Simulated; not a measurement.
**Simulated STM of H-GaAs-Cl chair, 3 layers, AA**

Wanted: filled- and empty-state images of H-GaAs-Cl chair, 3 layers, AA.

Calculated with an electronic-structure code; plane-wave DFT, PBE-D4, built-in PAW, in the first sound run; inputs show where later runs differ.

### Step 1. The starting structure

The cell holds 12 atoms: 3 Cl, 3 As, 3 Ga and 3 H. Cell: a = 3.977 Å, b = 3.977 Å, c = 69.030 Å, α = 90.0°, β = 90.0°, γ = 120.0°. Vacuum lies along c.

### Step 2. Relaxation

The starting cell is a guess, so the in-plane lattice and the atoms are relaxed first, with the slab cut off from its images along the normal.

File input.yaml:

```yaml
crystal:
  lattice:
    - [3.9765, 0.0, 0.0]
    - [-1.98825, 3.4437500181, 0.0]
    - [0.0, 0.0, 69.0299999981]
  atoms:
    - { symbol: Cl, position: [0.6666666667, 0.3333333333, 0.3621613791] }
    - { symbol: As, position: [0.6666666667, 0.3333333333, 0.394176445] }
    - { symbol: Ga, position: [0.3333333333, 0.6666666667, 0.4058138973] }
    - { symbol: H, position: [0.3333333333, 0.6666666667, 0.4279781737] }
    - { symbol: Cl, position: [0.6666666667, 0.3333333333, 0.4670916027] }
    - { symbol: As, position: [0.6666666667, 0.3333333333, 0.4991066686] }
    - { symbol: Ga, position: [0.3333333333, 0.6666666667, 0.5107441209] }
    - { symbol: H, position: [0.3333333333, 0.6666666667, 0.5329083973] }
    - { symbol: Cl, position: [0.6666666667, 0.3333333333, 0.5720218263] }
    - { symbol: As, position: [0.6666666667, 0.3333333333, 0.6040368922] }
    - { symbol: Ga, position: [0.3333333333, 0.6666666667, 0.6156743445] }
    - { symbol: H, position: [0.3333333333, 0.6666666667, 0.6378386209] }
  periodic: [true, true, false]
kpoints:
  mp_grid: { grid: [8, 8, 1] }
hamiltonian:
  xc: pbe
  dispersion: d4
scf:
  occupations: { method: fermi_dirac, width: 0.05 }
  convergence: { dr2_threshold: 1.0e-09 }
relax:
  f_tol: 0.015
  max_steps: 90
  cell: {}
output:
  write_potential: true
  write_density: true
  volumetric_format: npy
```

Started as:

```bash
> dft run input.yaml --threads 4 --pin off --max-ram 6144MiB --backend cpu --events-out ev --progress --plain --runs-dir out
```

Numbers of over 12 decimals in the logs are rounded to 6 here.

The program printed:

```text
Warning: relax.cell: scf.convergence.dr2_threshold = 1e-9 eV is looser than the 1.42392519448e-10 eV advised for a relaxation that steers and ends on the stress (1e-10 eV for each atom of the cell: 12, times the square of relax.cell.stress_2d_tol = 0.05 N/m over 29.0 Å (the atoms' height at the walk's start and 5 Å past either face), 1.722e-2 GPa, over a crystal's default 0.05). What an SCF threshold leaves in a stress goes as its square root, and in the free energy as the threshold itself, and one threshold admits the most on a small cell: [figures from the program's tests cut] Set scf.convergence.dr2_threshold to 1.42392519448e-10 eV or tighter. [rest of the remark cut]
Engine: dft, aarch64-unknown-linux-gnu
Pseudopotentials: kind: paw
Pseudopotential: Cl, paw, valence charge 7, recommended cutoff 420 eV (normal), Cl.paw
Pseudopotential: As, paw, valence charge 15, recommended cutoff 420 eV (normal), As.paw
Pseudopotential: Ga, paw, valence charge 13, recommended cutoff 420 eV (normal), Ga.paw
Pseudopotential: H, paw, valence charge 1, recommended cutoff 420 eV (normal), H.paw
Functional definition: PBE
  parameter kappa = 0.804
  parameter beta = 0.066725
  exchange = pbe_x(kappa = kappa, mu = beta*pi^2/3)
  correlation = pbe_c(beta = beta)
Crystal: 12 atoms, lattice volume = 945.302 Å³
Basis set: ecut = 420 eV, 18675 PW (Γ), exchange–correlation on 54×54×960 points (8 copies of the dense FFT grid, shifted against one another)
Bands: 66, of which v1, the nominal top of the filled ones, is band 54 counted from 1 (53 counted from 0)
Symmetry: 6 space group operations
Space group: P3m1 (ITA 156), of the structure as read, at distance tolerance 9.8e-5 Å
k-points: 10 of 64 (time reversal used)
Non-local potential: Cl, projectors of the file, l = 0: 2, l = 1: 2, l = 2: 2
Non-local potential: As, projectors of the file, l = 0: 2, l = 1: 2, l = 2: 3, l = 3: 1
Non-local potential: Ga, projectors of the file, l = 0: 2, l = 1: 2, l = 2: 3, l = 3: 1
Non-local potential: H, projectors of the file, l = 0: 2, l = 1: 1
PAW form: soft (Blöchl's): semilocal exchange-correlation on the pseudo side does not see the compensation charge
PAW one-centre angular grid: Cl, 110 points (default); XC on 64 Gauss nodes
PAW one-centre angular grid: As, 590 points (default); XC on 64 Gauss nodes
PAW one-centre angular grid: Ga, 590 points (default); XC on 64 Gauss nodes
PAW one-centre angular grid: H, 110 points (default); XC on 64 Gauss nodes
Initial density: superposition of atomic densities (neutral atoms: chi_scale 0, normalization atom), corrected by the library's trained network
Initial wavefunctions: pseudopotential atomic-orbital guess
Functional: x = pbe(κ = 0.804, μ = 0.219515), c = pbe(β = 0.066725)
SCF iter   1: F=—  HF=-29208.043122 eV  |F-HF|=—  |Δ(HF+E_count)|=         —  Δρ=1.41e-3  dr2=2.89e-2  ethr=1.77e-3  ⟨swp⟩=10.5  Hψ=3311  notcnv=0  defer=11
preconditioner: auto → Resta (q_TF=auto, 1.900 Å⁻¹)  ε∞=1.7  [insulator: Δε(μ)=0.634 eV  Ē_g=13.174 eV  σ=0.050 eV  W_gap=1.00  n_scr=106 (ndim 8)  ℏωp=10.7 eV  f_vac=0.703  D(μ)=0.00/eV (n_scr^D=0)  ε∞_Penn≈1.7  vacuum switching on, ρ_ref=1.3e-2 e/Å³]
SCF iter   2: F=—  HF=-29208.045258 eV  |F-HF|=—  |Δ(HF+E_count)|=   2.14e-3  Δρ=9.60e-4  dr2=1.31e-1  ethr=2.67e-5  ⟨swp⟩=3.4  Hψ=1448  notcnv=0  defer=53
preconditioner: auto → LDOS  [insulator: Δε(μ)=0.252 eV  Ē_g=13.071 eV  σ=0.050 eV  W_gap=0.55  n_scr=106 (ndim 8)  ℏωp=10.7 eV  f_vac=0.702  D(μ)=0.42/eV (n_scr^D=6)  ε∞_Penn≈1.7  β→1.0]
SCF iter   3: F=—  HF=-29208.042184 eV  |F-HF|=—  |Δ(HF+E_count)|=   3.07e-3  Δρ=5.23e-4  dr2=1.15e-2  ethr=2.67e-5  ⟨swp⟩=3.1  Hψ=864  notcnv=0  defer=53
SCF iter   4: F=—  HF=-29208.041146 eV  |F-HF|=—  |Δ(HF+E_count)|=   1.04e-3  Δρ=2.94e-4  dr2=5.36e-3  ethr=1.06e-5  ⟨swp⟩=2.8  Hψ=1000  notcnv=0  defer=48
SCF iter   5: F=—  HF=-29208.040307 eV  |F-HF|=—  |Δ(HF+E_count)|=   8.39e-4  Δρ=1.05e-4  dr2=1.91e-3  ethr=4.96e-6  ⟨swp⟩=2.8  Hψ=794  notcnv=0  defer=48
SCF iter   6: F=—  HF=-29208.040136 eV  |F-HF|=—  |Δ(HF+E_count)|=   1.71e-4  Δρ=4.15e-5  dr2=5.49e-4  ethr=1.77e-6  ⟨swp⟩=2.3  Hψ=708  notcnv=0  defer=48
SCF iter   7: F=—  HF=-29208.040091 eV  |F-HF|=—  |Δ(HF+E_count)|=   4.50e-5  Δρ=2.20e-5  dr2=3.72e-5  ethr=5.08e-7  ⟨swp⟩=2.6  Hψ=732  notcnv=0  defer=48
SCF iter   8: F=—  HF=-29208.040074 eV  |F-HF|=—  |Δ(HF+E_count)|=   1.65e-5  Δρ=9.20e-6  dr2=1.59e-6  ethr=3.44e-8  ⟨swp⟩=2.9  Hψ=850  notcnv=0  defer=48
SCF iter   9: F=—  HF=-29208.040144 eV  |F-HF|=—  |Δ(HF+E_count)|=   6.92e-5  Δρ=3.16e-6  dr2=3.47e-7  ethr=1.47e-9  ⟨swp⟩=3.0  Hψ=1113  notcnv=0  defer=48
SCF iter  10: F=—  HF=-29208.040144 eV  |F-HF|=—  |Δ(HF+E_count)|=   3.32e-8  Δρ=1.58e-6  dr2=9.24e-8  ethr=3.22e-10  ⟨swp⟩=2.9  Hψ=1073  notcnv=0  defer=48
SCF iter  11: F=—  HF=-29208.040144 eV  |F-HF|=—  |Δ(HF+E_count)|=   7.11e-8  Δρ=6.75e-7  dr2=3.67e-8  ethr=8.56e-11  ⟨swp⟩=2.0  Hψ=835  notcnv=0  defer=48
SCF iter  12: F=-29208.040144 eV  HF=-29208.040144 eV  |F-HF|=5.01e-9  |Δ(HF+E_count)|=   3.36e-8  Δρ=2.03e-7  dr2=8.15e-10  ethr=1.00e-12  ⟨swp⟩=8.8  Hψ=4762  notcnv=0
SCF 1 converged in 12 iterations: F = -29208.040144 eV  dr2 = 8.15e-10
  greatest PAW one-centre occupation: 0.999 electrons in one spin orbital (limit 2), on the As atom at site 9 (counted from 0), in its partial waves of l = 2
relax step   1: F+E_penalty+E_count = -29208.04014375 eV  Δ(F+E_penalty+E_count) = +0.000e0 eV  max|allowed force component| = 5.261e-1 eV/Å  Δτ_max = 0.0000 Å  P = +2.987 N/m  Ω = 945.302 Å³  fix = [c, alpha, beta]  reactions: c +0.000 N/m  (12 SCF iters, accepted)
Crystal: 12 atoms, lattice volume = 967.116 Å³
Basis set: ecut = 420 eV, 18999 PW (Γ), exchange–correlation on 54×54×960 points (8 copies of the dense FFT grid, shifted against one another)
Initial density: handed on by an earlier stage of this run
Initial wavefunctions: those handed on with the density
iter 1 solved again at ethr=4.07e-4 eV; its pass at ethr=3.10e-3 eV (dr2=4.39e-1 eV) is discarded
SCF iter   1: F=—  HF=-29208.205975 eV  |F-HF|=—  |Δ(HF+E_count)|=         —  Δρ=8.72e-3  dr2=4.45e-1  ethr=4.07e-4  ⟨swp⟩=3.3  Hψ=3339  notcnv=0
preconditioner: auto → LDOS  [metal: Δε(μ)=0.081 eV  Ē_g=13.120 eV  σ=0.050 eV  W_gap=0.36  n_scr=118 (ndim 8)  ℏωp=10.5 eV  f_vac=0.706  D(μ)=0.37/eV (n_scr^D=4)  β→1.0]
SCF iter   2: F=—  HF=-29208.259946 eV  |F-HF|=—  |Δ(HF+E_count)|=   5.40e-2  Δρ=4.15e-3  dr2=6.41e-1  ethr=4.07e-4  ⟨swp⟩=5.4  Hψ=1668  notcnv=0  defer=10
[...]
Basis set: ecut = 420 eV, 19155 PW (Γ), exchange–correlation on 60×60×960 points (8 copies of the dense FFT grid, shifted against one another)
Initial wavefunctions: pseudopotential atomic-orbital guess (no wavefunctions were taken with the density)
iter 1 solved again at ethr=2.74e-7 eV; its pass at ethr=3.10e-3 eV (dr2=2.96e-4 eV) is discarded
SCF iter   1: F=—  HF=-29208.171002 eV  |F-HF|=—  |Δ(HF+E_count)|=         —  Δρ=1.77e-4  dr2=8.20e-6  ethr=2.74e-7  ⟨swp⟩=5.1  Hψ=5994  notcnv=0
preconditioner: auto → LDOS  [insulator: Δε(μ)=0.171 eV  Ē_g=13.100 eV  σ=0.050 eV  W_gap=0.68  n_scr=118 (ndim 8)  ℏωp=10.5 eV  f_vac=0.716  D(μ)=0.23/eV (n_scr^D=4)  ε∞_Penn≈1.6  β→1.0]
SCF iter   2: F=—  HF=-29208.186706 eV  |F-HF|=—  |Δ(HF+E_count)|=   1.57e-2  Δρ=1.25e-5  dr2=3.72e-6  ethr=7.59e-9  ⟨swp⟩=3.9  Hψ=1783  notcnv=0  defer=2
SCF iter   3: F=—  HF=-29208.186663 eV  |F-HF|=—  |Δ(HF+E_count)|=   4.37e-5  Δρ=1.33e-5  dr2=7.62e-6  ethr=3.44e-9  ⟨swp⟩=3.3  Hψ=1447  notcnv=0  defer=2
SCF iter   4: F=—  HF=-29208.186703 eV  |F-HF|=—  |Δ(HF+E_count)|=   4.07e-5  Δρ=5.85e-6  dr2=5.85e-7  ethr=3.44e-9  ⟨swp⟩=2.2  Hψ=771  notcnv=0  defer=2
SCF iter   5: F=—  HF=-29208.186704 eV  |F-HF|=—  |Δ(HF+E_count)|=   1.02e-6  Δρ=1.35e-6  dr2=4.31e-8  ethr=5.41e-10  ⟨swp⟩=2.3  Hψ=1047  notcnv=0  defer=2
SCF iter   6: F=—  HF=-29208.186706 eV  |F-HF|=—  |Δ(HF+E_count)|=   1.52e-6  Δρ=5.55e-7  dr2=1.32e-8  ethr=3.99e-11  ⟨swp⟩=3.5  Hψ=1226  notcnv=0  defer=2
SCF iter   7: F=—  HF=-29208.186706 eV  |F-HF|=—  |Δ(HF+E_count)|=   3.57e-7  Δρ=2.66e-7  dr2=1.95e-9  ethr=1.22e-11  ⟨swp⟩=2.3  Hψ=834  notcnv=0  defer=2
iter 8 met the thresholds in force, and the SCF goes on: an eigenvalue changes by 4.25 meV, over its tolerance of 1.07 meV (output.eigenvalues, Limitations)
SCF iter   8: F=-29208.186706 eV  HF=-29208.186706 eV  |F-HF|=7.26e-9  |Δ(HF+E_count)|=   7.13e-9  Δρ=9.68e-8  dr2=2.06e-10  ethr=1.00e-12  ⟨swp⟩=18.6  Hψ=4793  notcnv=0
iter 9 met the thresholds in force, and the SCF goes on: an eigenvalue changes by 2.52 meV, over its tolerance of 1.01 meV (output.eigenvalues, Limitations)
SCF iter   9: F=-29208.186706 eV  HF=-29208.186706 eV  |F-HF|=2.07e-8  |Δ(HF+E_count)|=   1.34e-8  Δρ=4.24e-8  dr2=1.81e-11  ethr=1.00e-12  ⟨swp⟩=7.4  Hψ=3763  notcnv=0
Mixer restart at iter 9: flushing history
SCF iter  10: F=-29208.186706 eV  HF=-29208.186706 eV  |F-HF|=6.98e-10  |Δ(HF+E_count)|=   2.18e-8  Δρ=3.66e-8  dr2=6.11e-11  ethr=1.00e-12  ⟨swp⟩=8.1  Hψ=3601  notcnv=0
SCF 7 converged in 10 iterations: F = -29208.186706 eV  dr2 = 6.11e-11
relax step   7: F+E_penalty+E_count = -29208.18670611 eV  Δ(F+E_penalty+E_count) = -2.531e-3 eV  max|allowed force component| = 1.255e-2 eV/Å  Δτ_max = 0.0000 Å  P = -0.010 N/m  Ω = 978.353 Å³  fix = [c, alpha, beta]  reactions: c -0.000 N/m  stress off target by 9.70e-3 N/m on what of the cell is left free  SCF on the basis re-selected at this cell (its energy is not comparable with the rows above)  (10 SCF iters)
basis re-selected at this cell: Δ(F+E_penalty+E_count) = -2.531e-3 eV, ΔP = +0.013 N/m vs the last step (what re-selecting the basis moved, of the pressure what is left beyond the Pulay correction that the steps carried, after the strain that the cell walked since its last selection, with what the two solves' SCF thresholds leave and, on support functions, any second-order correction that the steps lacked; it is no measure of the basis error at this ecutwfc). The dense FFT grid was sized anew with the basis: this SCF ran on 30×30×480 points, the steps before it on 27×27×480, so part of this shift can come from that change (see relax.cell in the input reference). [rest of the remark cut]
WARN: The output density's exchange-correlation potential varies sharply where the density is thin. Do not read a vacuum level from v_tot or v_xc, or from such a field of the output density. On a cell that repeats whose density bears no net charge and no dipole along the vacuum's axis use v_es (v_loc + v_h of the components); under efield.dipole_correction with no amplitude use v_es + v_field, which holds any externa [...]
SCF converged after 10 iterations
an eigenvalue changed by more than its tolerance at an iteration that met the thresholds in force, so the SCF went on 2 times, its first undamped step at iteration 9: the last check found none over its tolerance
Free energy (F): -29208.186706 eV
Harris-Foulkes:  -29208.186706 eV  (|F-HF|=6.98e-10)
Internal energy: -29208.184728 eV  (E = F + TS)
E sigma→0 (E₀):  -29208.185717 eV
Entropy (-TS):   -0.001978 eV (-0.165 meV/atom)
Fermi energy:    -5.066568 eV
--- Per-component energies (eV) ---
  E_band       = -2384.989142
  E_kinetic    = 1175.338510
  E_local      = -830751.420618  (includes V_loc(G=0)·N_el)
  E_nonlocal   = -647.689937
  E_hartree    = 414587.038207
  E_xc         = -789.444063
  E_vxc        = -807.255801  (∫ρ·V_xc dr)
  E_paw        = -13450.307794  (= ΣΔE_a)
  E_vpaw       = -528.034413  (= ΣTr[D̂ρ^β])
  E_aug_tail   = -0.003525  (compensation charges beyond the density's cutoff)
  E_ewald      = 400670.578759
  E_disp       = -2.274267  (pairwise vdW)
  E_smearing   = -0.001978  (= −TS)
  E_closure    = 0.000000  (closes the sum)
  Σ components = -29208.186706   (vs F -29208.186706, Δ=0.00e0)
--- Forces (eV/Å), atoms counted from 1 ---
  atom   1  Cl     0.00000000     0.00000000     0.00215538
  atom   2  As    -0.00000000     0.00000000    -0.00784296
  atom   3  Ga     0.00000000     0.00000000     0.00963876
  atom   4  H      0.00000000     0.00000000    -0.00296577
  atom   5  Cl     0.00000000     0.00000000    -0.00363050
  atom   6  As    -0.00000000    -0.00000000    -0.00736476
  atom   7  Ga     0.00000000     0.00000000     0.01243898
  atom   8  H      0.00000000     0.00000000    -0.00141326
  atom   9  Cl     0.00000000     0.00000000    -0.00193979
  atom  10  As    -0.00000000    -0.00000000    -0.00773965
  atom  11  Ga     0.00000000     0.00000000     0.01255399
  atom  12  H      0.00000000     0.00000000    -0.00389178
  max |Σ_I F_I| component: 1.37e-6 eV/Å
--- 2D stress c σ (N/m, compression-positive) ---
       -0.009702       0.000000       0.000000
        0.000000      -0.009702       0.000000
        0.000000       0.000000      -0.000000
  P = ½ c Tr σ = -0.0097 N/m
--- Band table (eV; the first three rows and the last of 10) ---
  k-point 0: bands = [... 50 lower, -5.7991, -5.7991, -5.1738, -5.1738, -5.0029, -4.4226, -3.8142, -3.5889, ... 8 higher]
  k-point 1: bands = [... 50 lower, -6.6174, -6.0364, -6.0168, -5.3898, -4.0361, -3.6450, -3.3885, -2.9518, ... 8 higher]
  k-point 2: bands = [... 50 lower, -7.0225, -6.6880, -6.4213, -5.7898, -3.9435, -3.4724, -3.3005, -2.8418, ... 8 higher]
  k-point 9: bands = [... 50 lower, -7.7604, -7.3241, -7.1086, -6.6464, -4.0065, -3.2922, -2.5381, -1.4784, ... 8 higher]
  the weakly bound empty levels are not read free of the cell's end (no_gap_told)
--- Relaxed structure (6 steps of the walk, 6 accepted, 1 SCFs on fresh bases) ---
  F+E_penalty+E_count = -29208.18670611 eV   max|allowed force component| = 1.255e-2 eV/Å   (the final SCF, on the basis selected at the relaxed cell)
  cell:  # Å, volume = 978.3534 Å³
    - [4.045420, 0.0, 0]
    - [-2.022710, 3.503436, 0]
    - [0, 0, 69.0299999981]
  atoms:
    - { symbol: Cl, position: [0.666667, 0.333333, 0.372525] }
    - { symbol: As, position: [0.666667, 0.333333, 0.404123] }
    - { symbol: Ga, position: [0.333333, 0.666667, 0.415528] }
    - { symbol: H, position: [0.333333, 0.666667, 0.438183] }
    - { symbol: Cl, position: [0.666667, 0.333333, 0.467430] }
    - { symbol: As, position: [0.666667, 0.333333, 0.499061] }
    - { symbol: Ga, position: [0.333333, 0.666667, 0.510385] }
    - { symbol: H, position: [0.333333, 0.666667, 0.533037] }
    - { symbol: Cl, position: [0.666667, 0.333333, 0.562278] }
    - { symbol: As, position: [0.666667, 0.333333, 0.593905] }
    - { symbol: Ga, position: [0.333333, 0.666667, 0.605189] }
    - { symbol: H, position: [0.333333, 0.666667, 0.627908] }
```

It took 2.1 min on 4 threads of Arm Neoverse V2, shared host; peak memory 2 GiB; 8.4 min of CPU time.

Step by step:

```tsv
step	energy less that of the first step (eV)	largest force component (eV/Å)	volume (Å³)
1	0.0000	0.5261	945.30
2	-0.0947	0.1735	967.12
3	-0.1193	0.1212	976.40
4	-0.1355	0.1032	980.95
5	-0.1433	0.0602	980.26
6	-0.1440	0.0122	978.35
7*	-0.1466	0.0126	978.35
```

Relaxation steps marked * repeat the geometry before them on a plane-wave basis chosen anew for their cell, so energy and pressure can jump there.

Forces are held to the 6 operations that the run works with; a distortion that breaks them can't arise in this run.

```tsv
cell as run	before	after	change
a (Å)	3.977	4.045	+1.7 %
b (Å)	3.977	4.045	+1.7 %
```

The atoms that moved most (Å, along periodic axes as changes of fractional coordinates times the final cell, across vacuum about the mean position):

```tsv
atom	dx	dy	dz	length
Ga11	0.000	0.000	-0.724	0.724
Cl1	0.000	0.000	0.715	0.715
H4	0.000	0.000	0.704	0.704
As10	0.000	0.000	-0.699	0.699
As2	0.000	0.000	0.687	0.687
H12	0.000	0.000	-0.686	0.686
Cl9	0.000	0.000	-0.673	0.673
Ga3	0.000	0.000	0.671	0.671
```

Numbers from this step:

```yaml
energy_at_zero_smearing: -29208.1857 eV
```

The lattice constant a goes from 3.977 to 4.045 Å.

(Continued in part 2 of 3.)

[Logs are printed without paths, hosts, clocks, repeated set-up lines and the standing remarks that a program may print on its own settings, such as how far it seeks lower states.]

[Hosts, paths, dates, database ids (printed as entryN), source tags and the programs' standing remarks are cut or masked in the printed files.]
